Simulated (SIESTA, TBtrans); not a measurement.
**Transport through 13 atomic layers of ZnSe(001), Se-terminated, between Fe(100) leads (relaxed at zero bias, lead layers held)**

Which level of theory is enough for the transmission of 13 atomic layers of ZnSe(001), Se-terminated, between Fe(100) leads (relaxed at zero bias, lead layers held)? The current runs along the third cell vector; the first and last atoms are layers of the leads.

Main program and level: SIESTA 5.4.2 and TBtrans 5.4.2; PBE, numerical atomic orbitals (DZP), PseudoDojo norm-conserving files converted to PSML; other levels are named step by step, in the first sound run; inputs show where later runs differ.

This is a report of a sequence of runs, with most program output left out.

### Step 1. The starting structure

The cell holds 47 atoms: 34 Fe, 7 Se and 6 Zn. Cell: a = 4.002 Å, b = 4.002 Å, c = 43.396 Å, α = 90.0°, β = 90.0°, γ = 90.0°. Regions: left electrode layer, 12 atoms (12 Fe); scattering region, 23 atoms (10 Fe, 7 Se and 6 Zn); right electrode layer, 12 atoms (12 Fe). The structure's axis is c.

### Step 2. Relaxing the channel

Contact distances set the coupling to the leads, so they are relaxed before any transport step; the lead layers are held so that they stay copies of the electrode cell.

RELAX.fdf

```
SystemLabel RELAX
NumberOfAtoms 47
NumberOfSpecies 3
%block ChemicalSpeciesLabel
  1 26 Fe
  2 34 Se
  3 30 Zn
%endblock ChemicalSpeciesLabel
LatticeConstant 1.0 Ang
%block LatticeVectors
  4.002224 0.000000 0.000000
  0.000000 4.002224 0.000000
  0.000000 0.000000 43.395970
%endblock LatticeVectors
AtomicCoordinatesFormat Ang
%block AtomicCoordinatesAndAtomicSpecies
  0.000000 0.000000 0.707500 1
  2.001112 2.001112 0.707500 1
  2.001112 0.000000 2.122500 1
  0.000000 2.001112 2.122500 1
  0.000000 0.000000 3.537500 1
  2.001112 2.001112 3.537500 1
  2.001112 0.000000 4.952500 1
  0.000000 2.001112 4.952500 1
  0.000000 0.000000 6.367500 1
  2.001112 2.001112 6.367500 1
  2.001112 0.000000 7.782500 1
  0.000000 2.001112 7.782500 1
  0.000000 0.000000 9.197500 1
  2.001112 2.001112 9.197500 1
  2.001112 0.000000 10.612500 1
  0.000000 2.001112 10.612500 1
  0.000000 0.000000 12.272485 2
  2.001112 0.000000 13.725485 3
  2.001112 2.001112 15.178485 2
  0.000000 2.001112 16.631485 3
  0.000000 0.000000 18.084485 2
  2.001112 0.000000 19.537485 3
  2.001112 2.001112 20.990485 2
  0.000000 2.001112 22.443485 3
  0.000000 0.000000 23.896485 2
  2.001112 0.000000 25.349485 3
  2.001112 2.001112 26.802485 2
  0.000000 2.001112 28.255485 3
  0.000000 0.000000 29.708485 2
  2.001112 0.000000 31.368470 1
  0.000000 2.001112 31.368470 1
  0.000000 0.000000 32.783470 1
  2.001112 2.001112 32.783470 1
  2.001112 0.000000 34.198470 1
  0.000000 2.001112 34.198470 1
  0.000000 0.000000 35.613470 1
  2.001112 2.001112 35.613470 1
  2.001112 0.000000 37.028470 1
  0.000000 2.001112 37.028470 1
  0.000000 0.000000 38.443470 1
  2.001112 2.001112 38.443470 1
  2.001112 0.000000 39.858470 1
  0.000000 2.001112 39.858470 1
  0.000000 0.000000 41.273470 1
  2.001112 2.001112 41.273470 1
  2.001112 0.000000 42.688470 1
  0.000000 2.001112 42.688470 1
%endblock AtomicCoordinatesAndAtomicSpecies
%block DM.InitSpin
  1 2.50
  2 2.50
  3 2.50
  4 2.50
  5 2.50
  6 2.50
  7 2.50
  8 2.50
  9 2.50
  10 2.50
  11 2.50
  12 2.50
  13 2.50
  14 2.50
  15 2.50
  16 2.50
  30 2.50
  31 2.50
  32 2.50
  33 2.50
  34 2.50
  35 2.50
  36 2.50
  37 2.50
  38 2.50
  39 2.50
  40 2.50
  41 2.50
  42 2.50
  43 2.50
  44 2.50
  45 2.50
  46 2.50
  47 2.50
%endblock DM.InitSpin
XC.Functional GGA
XC.Authors PBE
PAO.BasisSize DZP
PAO.EnergyShift 0.01 Ry
PAO.SplitNorm 0.15
Mesh.Cutoff 200 Ry
ElectronicTemperature 1200 K
Spin polarized
MaxSCFIterations 100
SCF.MustConverge false
SCF.DM.Tolerance 0.001
SCF.H.Tolerance 0.01 eV
SCF.Mixer.Method Pulay
SCF.Mixer.Weight 0.1
SCF.Mixer.History 8
WriteMullikenPop 1
%block kgrid.MonkhorstPack
  3 0 0 0.0
  0 3 0 0.0
  0 0 1 0.0
%endblock kgrid.MonkhorstPack
MD.TypeOfRun Broyden
MD.Steps 14
MD.MaxForceTol 0.1 eV/Ang
MD.MaxDispl 0.15 Ang
Geometry.Must.Converge false
WriteForces true
WriteMDXmol true
%block Geometry.Constraints
  atom [1 -- 12]
  atom [36 -- 47]
%endblock Geometry.Constraints
```

Launch:

```bash
$ OMP_NUM_THREADS=1 mpirun -n 4 siesta RELAX.fdf > relax.out
```

Wall time 35 min (4 MPI ranks of Arm Neoverse V2, shared host); peak memory 1.3 GiB.

Relaxation path:

```csv
step,energy less that of the first step (eV)
1,0.0000
2,-0.0247
3,-0.0789
4,-0.0809
5,-0.0965
6,-0.0999
```

The atoms that moved most (Å):

```
atom     dx     dy      dz  length
Zn18  0.000  0.000   0.073   0.073
Zn28  0.000  0.000  -0.070   0.070
Fe31  0.000  0.000   0.067   0.067
Fe15  0.000  0.000  -0.057   0.057
Fe32  0.000  0.000   0.046   0.046
Fe33  0.000  0.000   0.039   0.039
Fe13  0.000  0.000  -0.033   0.033
Fe16  0.000  0.000   0.026   0.026
```

This step gave:

- free energy: -173133.5295 eV
- Fermi energy: -3.348 eV
- orbitals: 886
- largest force component on a free atom: 0.09595 eV/Å
- geometry steps: 7

Mulliken moment by element, in μB:

```
element  atoms  mean  spread (r.m.s.)  least  largest
     Fe     34  2.31             0.20   2.20     2.87
     Se      7  0.02             0.02   0.00     0.05
     Zn      6  0.01             0.02   0.00     0.04
```

The atoms farthest from the mean of their element:

```
atom        x, y, z (Å)  Mulliken moment (μB)
Fe30  2.00, 0.00, 31.35                  2.87
Fe16  0.00, 2.00, 10.64                  2.86
Fe31  0.00, 2.00, 31.44                  2.82
Fe15  2.00, 0.00, 10.56                  2.82
 Fe8   0.00, 2.00, 4.95                  2.20
Fe38  2.00, 0.00, 37.03                  2.20
Fe37  2.00, 2.00, 35.61                  2.21
 Fe7   2.00, 0.00, 4.95                  2.21
```

The path lists 6 of the run's 7 geometries; the energy of the last one is missing from the table. From the first geometry to the last the energy changes by -0.109 eV.

### Step 3. The electrode

This step: PBE, numerical atomic orbitals (DZP), PseudoDojo norm-conserving files converted to PSML; periodic bulk run (SIESTA 5.4.2).

System of this step: principal layer of the lead. The cell holds 12 atoms: 12 Fe. Its edges and angles: a = 4.002 Å, b = 4.002 Å, c = 8.490 Å, α = 90.0°, β = 90.0°, γ = 90.0°. The structure's axis is c.

First the electrode alone: a periodic run of one principal layer, saved for the self-energies. Its Fermi level is the reference for all that follows.

ELEC.fdf

```
SystemLabel ELEC
NumberOfAtoms 12
NumberOfSpecies 3
%block ChemicalSpeciesLabel
  1 26 Fe
  2 34 Se
  3 30 Zn
%endblock ChemicalSpeciesLabel
LatticeConstant 1.0 Ang
%block LatticeVectors
  4.002224 0.000000 0.000000
  0.000000 4.002224 0.000000
  0.000000 0.000000 8.490000
%endblock LatticeVectors
AtomicCoordinatesFormat Ang
%block AtomicCoordinatesAndAtomicSpecies
  0.000000 0.000000 0.707500 1
  2.001112 2.001112 0.707500 1
  2.001112 0.000000 2.122500 1
  0.000000 2.001112 2.122500 1
  0.000000 0.000000 3.537500 1
  2.001112 2.001112 3.537500 1
  2.001112 0.000000 4.952500 1
  0.000000 2.001112 4.952500 1
  0.000000 0.000000 6.367500 1
  2.001112 2.001112 6.367500 1
  2.001112 0.000000 7.782500 1
  0.000000 2.001112 7.782500 1
%endblock AtomicCoordinatesAndAtomicSpecies
%block DM.InitSpin
  1 2.50
  2 2.50
  3 2.50
  4 2.50
  5 2.50
  6 2.50
  7 2.50
  8 2.50
  9 2.50
  10 2.50
  11 2.50
  12 2.50
%endblock DM.InitSpin
XC.Functional GGA
XC.Authors PBE
PAO.BasisSize DZP
PAO.EnergyShift 0.01 Ry
PAO.SplitNorm 0.15
Mesh.Cutoff 300 Ry
ElectronicTemperature 300 K
Spin polarized
MaxSCFIterations 200
SCF.MustConverge true
SCF.DM.Tolerance 0.0001
SCF.H.Tolerance 0.001 eV
SCF.Mixer.Method Pulay
SCF.Mixer.Weight 0.05
SCF.Mixer.History 10
WriteMullikenPop 1
%block kgrid.MonkhorstPack
  6 0 0 0.0
  0 6 0 0.0
  0 0 12 0.0
%endblock kgrid.MonkhorstPack
Diag.ParallelOverK true
TS.HS.Save true
TS.DE.Save true
```

Launch:

```bash
$ OMP_NUM_THREADS=1 mpirun -n 4 siesta ELEC.fdf > periodic.lead.out
```

Elapsed: 84 s, on 4 MPI ranks; peak memory 0.96 GiB.

Numbers from this step:

| Quantity | Value |
| --- | --- |
| free energy | -40915.9490 eV |
| Fermi energy | -4.727 eV |
| orbitals | 228 |
| largest coupling past the next principal layer | 0 eV |

Mulliken moment by atom:

```csv
atom,Mulliken moment (μB)
Fe1,2.22
Fe2,2.22
Fe3,2.22
Fe4,2.22
Fe5,2.22
Fe6,2.22
Fe7,2.22
Fe8,2.22
Fe9,2.22
Fe10,2.22
Fe11,2.22
Fe12,2.22
```

SIESTA lists orbital radii in bohr. The longest on the lead's atoms, 6.58 bohr, is 3.48 Å, so two such orbitals overlap up to 6.96 Å; the nearest atoms of layers two apart are 10.11 Å apart. The projectors of the pseudopotentials let the Hamiltonian reach a little farther than the overlap.

The open system couples each principal layer to its neighbours alone. The stored Hamiltonian has no element past the next layer.

### Step 4. Self-consistent junction, 0 V, case PBE, DZP, periodic

This step: PBE, numerical atomic orbitals (DZP), PseudoDojo norm-conserving files converted to PSML; periodic run of the junction (SIESTA 5.4.2).

System of this step: 13 atomic layers of ZnSe(001), Se-terminated, between Fe(100) leads as built, then relaxed. The cell holds 47 atoms: 34 Fe, 7 Se and 6 Zn. Its edges and angles: a = 4.002 Å, b = 4.002 Å, c = 43.396 Å, α = 90.0°, β = 90.0°, γ = 90.0°. Regions: left electrode layer, 12 atoms (12 Fe); scattering region, 23 atoms (10 Fe, 7 Se and 6 Zn); right electrode layer, 12 atoms (12 Fe). The structure's axis is c.

The junction runs as a periodic cell, and its Hamiltonian is saved for the transmission.

DEV.fdf

```
SystemLabel DEV
NumberOfAtoms 47
NumberOfSpecies 3
%block ChemicalSpeciesLabel
  1 26 Fe
  2 34 Se
  3 30 Zn
%endblock ChemicalSpeciesLabel
LatticeConstant 1.0 Ang
%block LatticeVectors
  4.002224 0.000000 0.000000
  0.000000 4.002224 0.000000
  0.000000 0.000000 43.395970
%endblock LatticeVectors
AtomicCoordinatesFormat Ang
%block AtomicCoordinatesAndAtomicSpecies
  0.000000 0.000000 0.707500 1
  2.001112 2.001112 0.707500 1
  2.001112 0.000000 2.122500 1
  0.000000 2.001112 2.122500 1
  0.000000 0.000000 3.537500 1
  2.001112 2.001112 3.537500 1
  2.001112 0.000000 4.952500 1
  0.000000 2.001112 4.952500 1
  0.000000 0.000000 6.367500 1
  2.001112 2.001112 6.367500 1
  2.001112 0.000000 7.782500 1
  0.000000 2.001112 7.782500 1
  0.000000 -0.000000 9.164517 1
  2.001112 2.001112 9.175760 1
  2.001112 -0.000000 10.555820 1
  0.000000 2.001112 10.638777 1
  -0.000000 0.000000 12.291236 2
  2.001112 0.000000 13.798275 3
  2.001112 2.001112 15.202156 2
  0.000000 2.001112 16.648516 3
  0.000000 -0.000000 18.084994 2
  2.001112 -0.000000 19.537613 3
  2.001112 2.001112 20.988312 2
  0.000000 2.001112 22.439141 3
  -0.000000 0.000000 23.896496 2
  2.001112 0.000000 25.336704 3
  2.001112 2.001112 26.780893 2
  0.000000 2.001112 28.185677 3
  0.000000 0.000000 29.692102 2
  2.001112 -0.000000 31.352250 1
  -0.000000 2.001112 31.435425 1
  -0.000000 0.000000 32.829459 1
  2.001112 2.001112 32.822706 1
  2.001112 -0.000000 34.217746 1
  0.000000 2.001112 34.218753 1
  0.000000 0.000000 35.613470 1
  2.001112 2.001112 35.613470 1
  2.001112 0.000000 37.028470 1
  0.000000 2.001112 37.028470 1
  0.000000 0.000000 38.443470 1
  2.001112 2.001112 38.443470 1
  2.001112 0.000000 39.858470 1
  0.000000 2.001112 39.858470 1
  0.000000 0.000000 41.273470 1
  2.001112 2.001112 41.273470 1
  2.001112 0.000000 42.688470 1
  0.000000 2.001112 42.688470 1
%endblock AtomicCoordinatesAndAtomicSpecies
%block DM.InitSpin
  1 2.50
  2 2.50
  3 2.50
  4 2.50
  5 2.50
  6 2.50
  7 2.50
  8 2.50
  9 2.50
  10 2.50
  11 2.50
  12 2.50
  13 2.50
  14 2.50
  15 2.50
  16 2.50
  30 2.50
  31 2.50
  32 2.50
  33 2.50
  34 2.50
  35 2.50
  36 2.50
  37 2.50
  38 2.50
  39 2.50
  40 2.50
  41 2.50
  42 2.50
  43 2.50
  44 2.50
  45 2.50
  46 2.50
  47 2.50
%endblock DM.InitSpin
XC.Functional GGA
XC.Authors PBE
PAO.BasisSize DZP
PAO.EnergyShift 0.01 Ry
PAO.SplitNorm 0.15
Mesh.Cutoff 300 Ry
ElectronicTemperature 300 K
Spin polarized
MaxSCFIterations 200
SCF.MustConverge true
SCF.DM.Tolerance 0.0001
SCF.H.Tolerance 0.001 eV
SCF.Mixer.Method Pulay
SCF.Mixer.Weight 0.05
SCF.Mixer.History 10
WriteMullikenPop 1
%block kgrid.MonkhorstPack
  6 0 0 0.0
  0 6 0 0.0
  0 0 2 0.0
%endblock kgrid.MonkhorstPack
%block TS.Elecs
  Left
  Right
%endblock TS.Elecs
%block TS.Elec.Left
  HS ELEC.TSHS
  DM-init bulk
  chemical-potential Left
  semi-inf-direction -A3
  electrode-position 1
  bulk true
  Eta 0.0001 eV
  Out-of-core true
  tbt.Out-of-core false
%endblock TS.Elec.Left
%block TS.Elec.Right
  HS ELEC.TSHS
  DM-init bulk
  chemical-potential Right
  semi-inf-direction +A3
  electrode-position end -1
  bulk true
  Eta 0.0001 eV
  Out-of-core true
  tbt.Out-of-core false
%endblock TS.Elec.Right
%block TS.ChemPots
  Left
  Right
%endblock TS.ChemPots
%block TS.ChemPot.Left
  mu V/2
  contour.eq
    begin
      C-Left
      T-Left
    end
%endblock TS.ChemPot.Left
%block TS.Contour.C-Left
  part circle
  from -150.0 eV + V/2 to -10 kT + V/2
  points 40
  method g-legendre
%endblock TS.Contour.C-Left
%block TS.Contour.T-Left
  part tail
  from prev to inf
  points 10
  method g-fermi
%endblock TS.Contour.T-Left
%block TS.ChemPot.Right
  mu -V/2
  contour.eq
    begin
      C-Right
      T-Right
    end
%endblock TS.ChemPot.Right
%block TS.Contour.C-Right
  part circle
  from -150.0 eV - V/2 to -10 kT - V/2
  points 40
  method g-legendre
%endblock TS.Contour.C-Right
%block TS.Contour.T-Right
  part tail
  from prev to inf
  points 10
  method g-fermi
%endblock TS.Contour.T-Right
TS.Elecs.Neglect.Principal true
TS.Contours.Eq.Pole 2.5 eV
%block TS.Contours.nEq
  neq
%endblock TS.Contours.nEq
%block TS.Contour.nEq.neq
  part line
  from -|V|/2 - 5 kT to |V|/2 + 5 kT
  delta 0.02 eV
  method mid-rule
%endblock TS.Contour.nEq.neq
Diag.ParallelOverK true
SaveElectrostaticPotential true
DM.UseSaveDM true
SolutionMethod diagon
TS.HS.Save true
```

Launch:

```bash
$ OMP_NUM_THREADS=1 mpirun -n 4 siesta DEV.fdf > periodic.scf0.out
```

Wall time 67 min (4 MPI ranks); peak memory 1.9 GiB.

This step gave:

```
free energy  : -173132.7123 eV
Fermi energy : -3.300 eV
orbitals     : 886
```

Mulliken moment by element, in μB:

```csv
element,atoms,mean,spread (r.m.s.),least,largest
Fe,34,2.33,0.22,2.19,2.93
Se,7,0.02,0.02,0.00,0.04
Zn,6,0.02,0.02,0.00,0.04
```

The atoms farthest from the mean of their element:

```csv
atom,"x, y, z (Å)",Mulliken moment (μB)
Fe30,"2.00, 0.00, 31.35",2.93
Fe16,"0.00, 2.00, 10.64",2.92
Fe31,"0.00, 2.00, 31.44",2.87
Fe15,"2.00, 0.00, 10.56",2.86
Fe47,"0.00, 2.00, 42.69",2.19
Fe46,"2.00, 0.00, 42.69",2.19
Fe3,"2.00, 0.00, 2.12",2.21
Fe33,"2.00, 2.00, 32.82",2.46
```

This run is periodic; the leads' self-energies come in only at the next step.

[end of part 1 of 3]

[Logs are printed without paths, hosts, clocks, repeated set-up lines and the standing remarks that a program may print on its own settings, such as how far it seeks lower states.]

[Hosts, paths, dates, database ids (printed as entryN), source tags and the programs' standing remarks are cut or masked in the printed files.]
